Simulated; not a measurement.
# Electron–phonon scattering in NbAlAu in the AlB2 type

Wanted: the electron–phonon coupling λ, α²F(ω) and the phonon-limited resistivity of NbAlAu in the AlB2 type, on meshes from cheap to dear.

Calculated with an electronic-structure code; DFT PBE, scalar-relativistic, plane waves, PAW; PAW set soft_1.

The structure was built from a prototype and need not be the compound's stable phase.

### Step 1. Set-up

The structure is hexagonal, space group P-6m2 (No. 187). Conventional cell: a = 3.842 Å, b = 3.842 Å, c = 4.034 Å, α = 90.00°, β = 90.00°, γ = 120.00°. Nb has 6 Al at 3.00 Å and 6 Au at 3.00 Å nearest. Nearest to Al lie 3 Au at 2.22 Å and 6 Nb at 3.00 Å. Au has 3 Al at 2.22 Å and 6 Nb at 3.00 Å nearest. Farther neighbours are not listed.

As a file:

```cif
data_structure
_symmetry_space_group_name_H-M 'P-6m2'
_symmetry_Int_Tables_number 187
_cell_length_a 3.8417
_cell_length_b 3.8417
_cell_length_c 4.0337
_cell_angle_alpha 90.000
_cell_angle_beta 90.000
_cell_angle_gamma 120.000
_cell_volume 51.56
loop_
_atom_site_label
_atom_site_type_symbol
_atom_site_symmetry_multiplicity
_atom_site_Wyckoff_symbol
_atom_site_fract_x
_atom_site_fract_y
_atom_site_fract_z
_atom_site_occupancy
Nb1 Nb 1 a 0.00000 0.00000 0.00000 1
Al1 Al 1 d 0.33333 0.66667 0.50000 1
Au1 Au 1 f 0.66667 0.33333 0.50000 1
```

### Step 2. Rough relaxation

The start is far from rest, so a relaxation with loose thresholds does the first part.

The input, input.yaml:

```yaml
crystal:
  lattice:
    - [3.84165, 0.0, 0.0]
    - [-1.92083, 3.32697, 0.0]
    - [0.0, 0.0, 4.03373]
  atoms:
    - { symbol: Nb, position: [0.0, 0.0, 0.0] }
    - { symbol: Al, position: [0.33333333, 0.66666667, 0.5] }
    - { symbol: Au, position: [0.66666667, 0.33333333, 0.5] }
kpoints:
  mp_grid: { grid: [6, 6, 6] }
hamiltonian:
  xc: pbe
  pseudopotentials: { kind: paw, paw: { folder: soft_1 } }
scf:
  occupations: { method: gaussian, width: 0.1 }
output:
  forces: true
  stress: true
  eigenvalues: true
relax:
  adjacent_minimum: "off"
  f_tol: 0.05
  max_steps: 80
  cell: { stress_tol: 0.5 }
```

On the command line:

```
> dft run input.yaml --threads 4 --pin off --max-ram 12288MiB --backend cpu --events-out ev --progress --plain --runs-dir out
```

Numbers of over 12 decimals in the logs are rounded to 6 here.

The log of the run:

```text
The last accepted step is kept in <dir> (removed where the run ends without a failure and the disk answers)
Engine: dft, aarch64-unknown-linux-gnu
Pseudopotentials: kind: paw
Pseudopotential: Nb, paw, valence charge 13, recommended cutoff 420 eV (normal), soft_1/Nb.paw
Pseudopotential: Al, paw, valence charge 3, recommended cutoff 420 eV (normal), soft_1/Al.paw
Pseudopotential: Au, paw, valence charge 19, recommended cutoff 420 eV (normal), soft_1/Au.paw
Functional definition: PBE
  parameter kappa = 0.804
  parameter beta = 0.066725
  exchange = pbe_x(kappa = kappa, mu = beta*pi^2/3)
  correlation = pbe_c(beta = beta)
Crystal: 3 atoms, lattice volume = 51.555 Å³
Basis set: ecut = 420 eV, 1009 PW (Γ), exchange–correlation on 54×54×54 points (8 copies of the dense FFT grid, shifted against one another)
Bands: 22, of which v1, the nominal top of the filled ones, is band 18 counted from 1 (17 counted from 0)
Symmetry: 12 space group operations
Space group: P-6m2 (ITA 187), of the structure as read, at distance tolerance 3.7e-5 Å
k-points: 28 of 216 (time reversal used)
Non-local potential: Nb, projectors of the file, l = 0: 3, l = 1: 2, l = 2: 2, l = 3: 1
Non-local potential: Al, projectors of the file, l = 0: 2, l = 1: 2, l = 2: 1
Non-local potential: Au, projectors of the file, l = 0: 3, l = 1: 2, l = 2: 2, l = 3: 1
PAW form: soft (Blöchl's): semilocal exchange-correlation on the pseudo side does not see the compensation charge
PAW one-centre angular grid: Nb, 590 points (default); XC on 64 Gauss nodes
PAW one-centre angular grid: Al, 110 points (default); XC on 64 Gauss nodes
PAW one-centre angular grid: Au, 590 points (default); XC on 64 Gauss nodes
Initial density: superposition of atomic densities (chi_scale 0.1, normalization cell, long waves kept (reshape's long-wave potential 0.00 eV rms))
Initial wavefunctions: pseudopotential atomic-orbital guess
Functional: x = pbe(κ = 0.804, μ = 0.219515), c = pbe(β = 0.066725)
SCF iter   1: F=—  HF=-18245.520120 eV  |F-HF|=—  |Δ(HF+E_count)|=         —  Δρ=1.87e-1  dr2=2.85e1  ethr=3.10e-3  ⟨swp⟩=5.3  Hψ=2532  notcnv=0
preconditioner: auto → Kerker (q_TF=auto, 2.558 Å⁻¹)  [metal: Δε(μ)=0.047 eV  Ē_g=5.818 eV  σ=0.100 eV  W_gap=0.25  n_scr=20 (ndim 8)  ℏωp=22.5 eV  f_vac=0.000  D(μ)=2.71/eV (n_scr^D=20)]
SCF iter   2: F=—  HF=-18241.499468 eV  |F-HF|=—  |Δ(HF+E_count)|=    4.02e0  Δρ=8.50e-2  dr2=6.49e0  ethr=3.10e-3  ⟨swp⟩=2.8  Hψ=1447  notcnv=0  defer=4
SCF iter   3: F=—  HF=-18240.235766 eV  |F-HF|=—  |Δ(HF+E_count)|=    1.26e0  Δρ=1.99e-2  dr2=4.51e-1  ethr=3.10e-3  ⟨swp⟩=2.7  Hψ=1236  notcnv=0  defer=6
SCF iter   4: F=—  HF=-18240.130912 eV  |F-HF|=—  |Δ(HF+E_count)|=   1.05e-1  Δρ=3.60e-3  dr2=5.47e-3  ethr=1.29e-3  ⟨swp⟩=2.6  Hψ=1081  notcnv=0  defer=6
SCF iter   5: F=—  HF=-18240.129857 eV  |F-HF|=—  |Δ(HF+E_count)|=   1.06e-3  Δρ=8.37e-4  dr2=8.27e-4  ethr=1.56e-5  ⟨swp⟩=2.1  Hψ=878  notcnv=0  defer=6
SCF iter   6: F=—  HF=-18240.129626 eV  |F-HF|=—  |Δ(HF+E_count)|=   2.31e-4  Δρ=2.19e-4  dr2=4.40e-5  ethr=2.36e-6  ⟨swp⟩=2.0  Hψ=770  notcnv=0  defer=6
SCF iter   7: F=—  HF=-18240.129612 eV  |F-HF|=—  |Δ(HF+E_count)|=   1.43e-5  Δρ=4.05e-5  dr2=9.00e-7  ethr=1.26e-7  ⟨swp⟩=2.0  Hψ=853  notcnv=0  defer=6
SCF iter   8: F=-18240.129612 eV  HF=-18240.129612 eV  |F-HF|=4.76e-8  |Δ(HF+E_count)|=   2.55e-8  Δρ=1.13e-5  dr2=9.08e-8  ethr=2.86e-10  ⟨swp⟩=6.7  Hψ=2819  notcnv=0
SCF 1 converged in 8 iterations: F = -18240.129612 eV  dr2 = 9.08e-8
  greatest PAW one-centre occupation: 1.000 electrons in one spin orbital (limit 2), on the Au atom at site 2 (counted from 0), in its partial waves of l = 0
relax step   1: F+E_penalty+E_count = -18240.12961156 eV  Δ(F+E_penalty+E_count) = +0.000e0 eV  max|allowed force component| = 4.318e-17 eV/Å  Δτ_max = 0.0000 Å  P = +17.416 GPa  Ω = 51.555 Å³  (8 SCF iters, dr2 threshold 1.00e-7 eV, accepted)
Crystal: 3 atoms, lattice volume = 54.395 Å³
Basis set: ecut = 420 eV, 1057 PW (Γ), exchange–correlation on 54×54×54 points (8 copies of the dense FFT grid, shifted against one another)
Initial density: handed on by an earlier stage of this run
Initial wavefunctions: those handed on with the density
iter 1 solved again at ethr=2.51e-4 eV; its pass at ethr=3.10e-3 eV (dr2=8.78e-2 eV) is discarded
SCF iter   1: F=—  HF=-18240.910076 eV  |F-HF|=—  |Δ(HF+E_count)|=         —  Δρ=1.04e-2  dr2=8.86e-2  ethr=2.51e-4  ⟨swp⟩=1.0  Hψ=3705  notcnv=0
preconditioner: auto → Kerker (q_TF=auto, 2.535 Å⁻¹)  [metal: Δε(μ)=0.038 eV  Ē_g=6.723 eV  σ=0.100 eV  W_gap=0.21  n_scr=20 (ndim 8)  ℏωp=21.9 eV  f_vac=0.000  D(μ)=2.71/eV (n_scr^D=20)]
SCF iter   2: F=—  HF=-18240.889565 eV  |F-HF|=—  |Δ(HF+E_count)|=   2.05e-2  Δρ=5.09e-3  dr2=1.97e-2  ethr=2.51e-4  ⟨swp⟩=2.4  Hψ=801  notcnv=0
SCF iter   3: F=—  HF=-18240.884325 eV  |F-HF|=—  |Δ(HF+E_count)|=   5.24e-3  Δρ=1.74e-3  dr2=3.11e-3  ethr=5.62e-5  ⟨swp⟩=2.1  Hψ=841  notcnv=0
SCF iter   4: F=—  HF=-18240.883407 eV  |F-HF|=—  |Δ(HF+E_count)|=   9.17e-4  Δρ=4.94e-4  dr2=2.70e-4  ethr=8.89e-6  ⟨swp⟩=2.0  Hψ=844  notcnv=0
SCF iter   5: F=—  HF=-18240.883312 eV  |F-HF|=—  |Δ(HF+E_count)|=   9.54e-5  Δρ=1.69e-4  dr2=2.54e-5  ethr=7.71e-7  ⟨swp⟩=2.0  Hψ=872  notcnv=0
SCF iter   6: F=—  HF=-18240.883307 eV  |F-HF|=—  |Δ(HF+E_count)|=   5.06e-6  Δρ=4.59e-5  dr2=1.17e-6  ethr=7.25e-8  ⟨swp⟩=2.1  Hψ=791  notcnv=0
SCF iter   7: F=-18240.883307 eV  HF=-18240.883307 eV  |F-HF|=6.67e-8  |Δ(HF+E_count)|=   8.08e-8  Δρ=1.25e-5  dr2=1.05e-7  ethr=8.57e-10  ⟨swp⟩=5.3  Hψ=2517  notcnv=0
SCF 2 converged in 7 iterations: F = -18240.883307 eV  dr2 = 1.05e-7
relax step   2: F+E_penalty+E_count = -18240.88330659 eV  Δ(F+E_penalty+E_count) = -7.537e-1 eV  max|allowed force component| = 1.295e-16 eV/Å  Δτ_max = 0.0000 Å  P = +3.012 GPa  Ω = 54.395 Å³  energy of the carried Pulay correction = -8.139e-4 eV  (7 SCF iters, dr2 threshold 3.00e-7 eV, accepted)
Crystal: 3 atoms, lattice volume = 53.572 Å³
Basis set: ecut = 420 eV, 1021 PW (Γ), exchange–correlation on 54×54×54 points (8 copies of the dense FFT grid, shifted against one another)
iter 1 solved again at ethr=8.21e-5 eV; its pass at ethr=3.10e-3 eV (dr2=2.87e-2 eV) is discarded
SCF iter   1: F=—  HF=-18241.182861 eV  |F-HF|=—  |Δ(HF+E_count)|=         —  Δρ=6.17e-3  dr2=2.87e-2  ethr=8.21e-5  ⟨swp⟩=1.0  Hψ=3548  notcnv=0
preconditioner: auto → Kerker (q_TF=auto, 2.541 Å⁻¹)  [metal: Δε(μ)=0.051 eV  Ē_g=6.610 eV  σ=0.100 eV  W_gap=0.27  n_scr=20 (ndim 8)  ℏωp=22.1 eV  f_vac=0.000  D(μ)=2.41/eV (n_scr^D=20)]
SCF iter   2: F=—  HF=-18241.177930 eV  |F-HF|=—  |Δ(HF+E_count)|=   4.93e-3  Δρ=3.38e-3  dr2=7.42e-3  ethr=8.20e-5  ⟨swp⟩=1.5  Hψ=629  notcnv=0
SCF iter   3: F=—  HF=-18241.176148 eV  |F-HF|=—  |Δ(HF+E_count)|=   1.78e-3  Δρ=1.16e-3  dr2=1.22e-3  ethr=2.12e-5  ⟨swp⟩=2.2  Hψ=782  notcnv=0
SCF iter   4: F=—  HF=-18241.175816 eV  |F-HF|=—  |Δ(HF+E_count)|=   3.33e-4  Δρ=2.71e-4  dr2=4.11e-5  ethr=3.49e-6  ⟨swp⟩=2.0  Hψ=869  notcnv=0
SCF iter   5: F=—  HF=-18241.175793 eV  |F-HF|=—  |Δ(HF+E_count)|=   2.29e-5  Δρ=6.74e-5  dr2=2.21e-6  ethr=1.18e-7  ⟨swp⟩=2.0  Hψ=781  notcnv=0
SCF iter   6: F=-18241.175793 eV  HF=-18241.175793 eV  |F-HF|=9.73e-8  |Δ(HF+E_count)|=   9.02e-8  Δρ=1.85e-5  dr2=2.29e-7  ethr=8.57e-10  ⟨swp⟩=5.5  Hψ=2542  notcnv=0
SCF 3 converged in 6 iterations: F = -18241.175793 eV  dr2 = 2.29e-7
relax step   3: F+E_penalty+E_count = -18241.17579260 eV  Δ(F+E_penalty+E_count) = -2.925e-1 eV  max|allowed force component| = 9.869e-17 eV/Å  Δτ_max = 0.0000 Å  P = +2.077 GPa  Ω = 53.572 Å³  energy of the carried Pulay correction = -6.546e-4 eV  (6 SCF iters, dr2 threshold 3.00e-7 eV, accepted)
[...]
relax step   4: F+E_penalty+E_count = -18241.42828085 eV  Δ(F+E_penalty+E_count) = -2.525e-1 eV  max|allowed force component| = 4.318e-17 eV/Å  Δτ_max = 0.0000 Å  P = +1.247 GPa  Ω = 52.806 Å³  energy of the carried Pulay correction = -5.069e-4 eV  (6 SCF iters, dr2 threshold 3.00e-7 eV, accepted)
[...]
relax step   5: F+E_penalty+E_count = -18241.65990049 eV  Δ(F+E_penalty+E_count) = -2.316e-1 eV  max|allowed force component| = 5.551e-17 eV/Å  Δτ_max = 0.0000 Å  P = +2.037 GPa  Ω = 51.582 Å³  energy of the carried Pulay correction = -2.304e-4 eV  (6 SCF iters, dr2 threshold 3.00e-7 eV, accepted)
[...]
relax step   6: F+E_penalty+E_count = -18241.78884935 eV  Δ(F+E_penalty+E_count) = -1.289e-1 eV  max|allowed force component| = 8.327e-17 eV/Å  Δτ_max = 0.0000 Å  P = +2.213 GPa  Ω = 50.779 Å³  energy of the carried Pulay correction = -6.525e-5 eV  (6 SCF iters, dr2 threshold 3.00e-7 eV, accepted)
[...]
relax step   7: F+E_penalty+E_count = -18241.80319546 eV  Δ(F+E_penalty+E_count) = -1.435e-2 eV  max|allowed force component| = 6.785e-17 eV/Å  Δτ_max = 0.0000 Å  P = +0.171 GPa  Ω = 51.199 Å³  energy of the carried Pulay correction = -1.993e-4 eV  (6 SCF iters, dr2 threshold 3.00e-7 eV, accepted)
[...]
relax step   8: F+E_penalty+E_count = -18241.81543785 eV  Δ(F+E_penalty+E_count) = -1.224e-2 eV  max|allowed force component| = 5.551e-17 eV/Å  Δτ_max = 0.0000 Å  P = +0.558 GPa  Ω = 51.199 Å³  stress off target by 8.39e-1 GPa  SCF on the basis re-selected at this cell (its energy is not comparable with the rows above)  (6 SCF iters)
[...]
relax step   9: F+E_penalty+E_count = -18241.81629600 eV  Δ(F+E_penalty+E_count) = -8.581e-4 eV  max|allowed force component| = 1.619e-16 eV/Å  Δτ_max = 0.0000 Å  P = +0.076 GPa  Ω = 51.314 Å³  energy of the carried Pulay correction = -3.558e-5 eV  (6 SCF iters, dr2 threshold 3.00e-7 eV, accepted)
iter 1 solved again at ethr=1.86e-8 eV; its pass at ethr=3.10e-3 eV (dr2=6.53e-6 eV) is discarded
SCF iter   1: F=—  HF=-18241.816326 eV  |F-HF|=—  |Δ(HF+E_count)|=         —  Δρ=1.92e-5  dr2=1.19e-8  ethr=1.86e-8  ⟨swp⟩=3.5  Hψ=4175  notcnv=0
preconditioner: auto → none  [metal: Δε(μ)=0.023 eV  Ē_g=6.691 eV  σ=0.100 eV  W_gap=0.13  n_scr=8 (ndim 8)  ℏωp=22.6 eV  f_vac=0.000  D(μ)=2.84/eV (n_scr^D=26)]
SCF iter   2: F=—  HF=-18241.816328 eV  |F-HF|=—  |Δ(HF+E_count)|=   2.43e-6  Δρ=9.50e-6  dr2=2.98e-9  ethr=3.40e-11  ⟨swp⟩=2.1  Hψ=1081  notcnv=0
iter 3 did not close the SCF: its close was put off for the readings that it lacked (scf_convergence_deferred on its scf_iter line)
SCF iter   3: F=-18241.816328 eV  HF=-18241.816328 eV  |F-HF|=8.52e-9  |Δ(HF+E_count)|=   7.90e-8  Δρ=2.93e-6  dr2=2.78e-10  ethr=8.52e-12  ⟨swp⟩=2.2  Hψ=865  notcnv=0
iter 4 did not close the SCF: its close was put off for the readings that it lacked (scf_convergence_deferred on its scf_iter line)
SCF iter   4: F=-18241.816328 eV  HF=-18241.816328 eV  |F-HF|=6.55e-11  |Δ(HF+E_count)|=   8.54e-9  Δρ=3.06e-7  dr2=1.36e-11  ethr=1.00e-12  ⟨swp⟩=2.5  Hψ=1032  notcnv=0
iter 5 did not close the SCF: its close was put off for the readings that it lacked (scf_convergence_deferred on its scf_iter line)
SCF iter   5: F=-18241.816328 eV  HF=-18241.816328 eV  |F-HF|=7.28e-12  |Δ(HF+E_count)|=  6.18e-11  Δρ=1.04e-7  dr2=2.14e-12  ethr=1.00e-12  ⟨swp⟩=1.0  Hψ=616  notcnv=0
iter 6 did not close the SCF: its close was put off for the readings that it lacked (scf_convergence_deferred on its scf_iter line)
SCF iter   6: F=-18241.816328 eV  HF=-18241.816328 eV  |F-HF|=3.64e-12  |Δ(HF+E_count)|=  7.28e-12  Δρ=1.21e-8  dr2=6.40e-14  ethr=1.00e-12  ⟨swp⟩=1.0  Hψ=616  notcnv=0
SCF iter   7: F=-18241.816328 eV  HF=-18241.816328 eV  |F-HF|=7.28e-12  |Δ(HF+E_count)|=  3.64e-12  Δρ=2.32e-9  dr2=1.24e-15  ethr=1.00e-12  ⟨swp⟩=1.0  Hψ=1344  notcnv=0
SCF 10 converged in 7 iterations: F = -18241.816328 eV  dr2 = 1.24e-15
relax step  10: F+E_penalty+E_count = -18241.81632805 eV  Δ(F+E_penalty+E_count) = -3.206e-5 eV  max|allowed force component| = 1.342e-16 eV/Å  Δτ_max = 0.0000 Å  P = +0.076 GPa  Ω = 51.314 Å³  stress off target by 8.15e-2 GPa  SCF on the basis re-selected at this cell (its energy is not comparable with the rows above)  (7 SCF iters)
basis re-selected at this cell: Δ(F+E_penalty+E_count) = -3.206e-5 eV, ΔP = -0.000 GPa vs the last step (what re-selecting the basis moved, of the pressure what is left beyond the Pulay correction that the steps carried, after the strain that the cell walked since its last selection, with what the two solves' SCF thresholds leave and, on support functions, any second-order correction that the steps lacked; it is no m [...]
SCF converged after 7 iterations
Free energy (F): -18241.816328 eV
Harris-Foulkes:  -18241.816328 eV  (|F-HF|=7.28e-12)
Internal energy: -18241.802119 eV  (E = F + TS)
E sigma→0 (E₀):  -18241.809223 eV
Entropy (-TS):   -0.014209 eV (-4.736 meV/atom)
Fermi energy:    16.004876 eV
--- Per-component energies (eV) ---
  E_band       = -382.280697
  E_kinetic    = 969.829637
  E_local      = -3225.736280  (includes V_loc(G=0)·N_el)
  E_nonlocal   = 199.815395
  E_hartree    = 1339.802055
  E_xc         = -419.340847
  E_vxc        = -492.204342  (∫ρ·V_xc dr)
  E_paw        = -13280.927589  (= ΣΔE_a)
  E_vpaw       = -513.590905  (= ΣTr[D̂ρ^β])
  E_aug_tail   = 0.001685  (compensation charges beyond the density's cutoff)
  E_ewald      = -3825.246175
  E_smearing   = -0.014209  (= −TS)
  E_closure    = 0.000000  (closes the sum)
  Σ components = -18241.816328   (vs F -18241.816328, Δ=0.00e0)
--- Forces (eV/Å), atoms counted from 1 ---
  atom   1  Nb    -0.00000000     0.00000000     0.00000000
  atom   2  Al    -0.00000000     0.00000000     0.00000000
  atom   3  Au     0.00000000    -0.00000000    -0.00000000
  max |Σ_I F_I| component: 1.71e-16 eV/Å
--- Stress (GPa, compression-positive) ---
        0.081514       0.000000      -0.000000
        0.000000       0.081514       0.000000
        0.000000       0.000000       0.064626
  P = ⅓ Tr σ = 0.0759 GPa (0.759 kbar)
--- Band table (eV; the first three rows and the last of 28) ---
  k-point 0: bands = [... 14 lower, 13.8085, 13.8085, 14.2000, 17.7585, 17.8649, 17.8649, 19.8454, 19.8454]
  k-point 1: bands = [... 14 lower, 14.4182, 14.4182, 14.8024, 16.9290, 16.9290, 17.9641, 20.1278, 21.0947]
  k-point 2: bands = [... 14 lower, 14.8346, 15.3625, 15.3625, 16.2721, 16.2721, 18.8342, 19.4238, 20.6348]
  k-point 27: bands = [... 14 lower, 13.9050, 13.9212, 14.7228, 15.3717, 17.8008, 17.8661, 18.9307, 19.0517]
--- Relaxed structure (8 steps of the walk, 8 accepted, 2 SCFs on fresh bases) ---
  F+E_penalty+E_count = -18241.81632805 eV   max|allowed force component| = 1.342e-16 eV/Å   (the final SCF, on the basis selected at the relaxed cell)
  cell:  # Å, volume = 51.3140 Å³
    - [4.426441, 3.3261823951204415e-6, 0]
    - [-2.213224, 3.833409, -6.037593829344879e-18]
    - [0, -7.320188267698069e-18, 3.024096]
  atoms:
    - { symbol: Nb, position: [0, 0, 0] }
    - { symbol: Al, position: [0.333333, 0.666667, 0.500000] }
    - { symbol: Au, position: [0.666667, 0.333333, 0.500000] }
```

Elapsed: 8.4 s, on 4 threads of Arm Neoverse V2, shared host; peak memory 0.45 GiB.

The steps of the relaxation:

| step | energy less that of the first step (eV) | largest force component (eV/Å) | pressure (GPa) | volume (Å³) |
| --- | --- | --- | --- | --- |
| 1 | 0.0000 | 0.0000 | 17.42 | 51.56 |
| 2 | -0.7537 | 0.0000 | 3.01 | 54.40 |
| 3 | -1.0462 | 0.0000 | 2.08 | 53.57 |
| 4 | -1.2987 | 0.0000 | 1.25 | 52.81 |
| 5 | -1.5303 | 0.0000 | 2.04 | 51.58 |
| 6 | -1.6592 | 0.0000 | 2.21 | 50.78 |
| 7 | -1.6736 | 0.0000 | 0.17 | 51.20 |
| 8* | -1.6858 | 0.0000 | 0.56 | 51.20 |
| 9 | -1.6867 | 0.0000 | 0.08 | 51.31 |
| 10* | -1.6867 | 0.0000 | 0.08 | 51.31 |

Relaxation steps marked * repeat the geometry before them on a plane-wave basis chosen anew for their cell, so energy and pressure can jump there.

Forces are held to the 12 operations that the run works with; a distortion that breaks them can't arise in this run.

| cell as run | before | after | change |
| --- | --- | --- | --- |
| a (Å) | 3.842 | 4.426 | +15.2 % |
| b (Å) | 3.842 | 4.426 | +15.2 % |
| c (Å) | 4.034 | 3.024 | -25.0 % |
| volume (Å³/atom) | 17.19 | 17.10 | -0.5 % |

Final coordinates:

```
Nb Al Au
1.0
     4.42644    0.00000    0.00000
    -2.21322    3.83341    0.00000
     0.00000    0.00000    3.02410
Nb Al Au
1 1 1
Direct
  0.00000 0.00000 0.00000
  0.33333 0.66667 0.50000
  0.66667 0.33333 0.50000
```

Numbers from this step:

- pressure: 0.07588 GPa
- volume per atom: 17.10 Å³/atom
- metallic on mesh: yes
- gap on the k-mesh: 0 eV

The largest force is now zero by symmetry and the largest stress component 0.082 GPa.

### Step 3. Relaxation

The structure is brought to rest under this functional.

input.yaml, the sections that differ from step 2:

```yaml
crystal:
  lattice:
    - [4.4264412838, 3.3262e-06, 0.0]
    - [-2.2132235224, 3.833408937, 0.0]
    - [0.0, 0.0, 3.0240956168]
  atoms:
    - { symbol: Nb, position: [0.0, 0.0, 0.0] }
    - { symbol: Al, position: [0.3333333333, 0.6666666667, 0.5] }
    - { symbol: Au, position: [0.6666666667, 0.3333333333, 0.5] }
kpoints:
  mp_grid: { grid: [9, 9, 10] }
relax:
  adjacent_minimum: "off"
  f_tol: 0.005
  max_steps: 80
  cell: { stress_tol: 0.05 }
# hamiltonian, scf, output: as in step 2
```

The log of the run:

```text
[the first part of the log is left out]
  E_vxc        = -492.178162  (∫ρ·V_xc dr)
  E_paw        = -13280.901320  (= ΣΔE_a)
  E_vpaw       = -513.542189  (= ΣTr[D̂ρ^β])
  E_aug_tail   = 0.001694  (compensation charges beyond the density's cutoff)
  E_ewald      = -3825.993551
  E_smearing   = -0.009856  (= −TS)
  E_closure    = -0.000000  (closes the sum)
  Σ components = -18241.823082   (vs F -18241.823082, Δ=0.00e0)
[...]
--- Stress (GPa, compression-positive) ---
        0.012019       0.000000       0.000000
       -0.000000       0.012019       0.000000
        0.000000       0.000000      -0.010087
  P = ⅓ Tr σ = 0.0047 GPa (0.047 kbar)
--- Band table (eV; the first three rows and the last of 72) ---
[...]
--- Relaxed structure (4 steps of the walk, 4 accepted, 1 SCFs on fresh bases) ---
[...]
cell:  # Å, volume = 51.3662 Å³
    - [4.412653, 3.3157967867889994e-6, 0.0]
    - [-2.206330, 3.821468, 0.0]
    - [0.0, 0.0, 3.046120]
  atoms:
    - { symbol: Nb, position: [0, 0, 0.0] }
    - { symbol: Al, position: [0.333333, 0.666667, 0.500000] }
    - { symbol: Au, position: [0.666667, 0.333333, 0.500000] }
```

It took 10 s on 4 threads; peak memory 0.52 GiB; 39 s of CPU time.

Step by step:

| step | energy less that of the first step (eV) | largest force component (eV/Å) | pressure (GPa) | volume (Å³) |
| --- | --- | --- | --- | --- |
| 1 | 0.0000 | 0.0000 | 0.02 | 51.31 |
| 2 | -0.0006 | 0.0000 | -0.74 | 51.63 |
| 3 | -0.0014 | 0.0000 | 0.34 | 51.26 |
| 4 | -0.0015 | 0.0000 | 0.00 | 51.37 |
| 5 | -0.0015 | 0.0000 | 0.00 | 51.37 |

The log counts 1 steps on a newly chosen plane-wave basis, not all of them marked here; energy and pressure can jump at such steps.

| conventional cell, symmetrised | before | after | change |
| --- | --- | --- | --- |
| a (Å) | 4.426 | 4.413 | -0.3 % |
| b (Å) | 4.426 | 4.413 | -0.3 % |
| c (Å) | 3.024 | 3.046 | +0.7 % |
| volume (Å³/atom) | 17.10 | 17.12 | +0.1 % |

The relaxed structure:

```cif
data_structure
_symmetry_space_group_name_H-M 'P 1'
_symmetry_Int_Tables_number 1
_cell_length_a 4.4127
_cell_length_b 4.4127
_cell_length_c 3.0461
_cell_angle_alpha 90.000
_cell_angle_beta 90.000
_cell_angle_gamma 120.000
_cell_volume 51.37
loop_
_atom_site_label
_atom_site_type_symbol
_atom_site_fract_x
_atom_site_fract_y
_atom_site_fract_z
_atom_site_occupancy
Nb1 Nb 0.00000 0.00000 0.00000 1
Al2 Al 0.33333 0.66667 0.50000 1
Au3 Au 0.66667 0.33333 0.50000 1
```

Numbers from this step:

- pressure: 0.004651 GPa
- volume per atom: 17.12 Å³/atom

The largest force is now zero by symmetry and the largest stress component 0.012 GPa.

(Part 1 of 3 ends here.)

[Logs are printed without paths, hosts, clocks, repeated set-up lines and the standing remarks that a program may print on its own settings, such as how far it seeks lower states.]

[Hosts, paths, dates, database ids (printed as entryN), source tags and the programs' standing remarks are cut or masked in the printed files.]
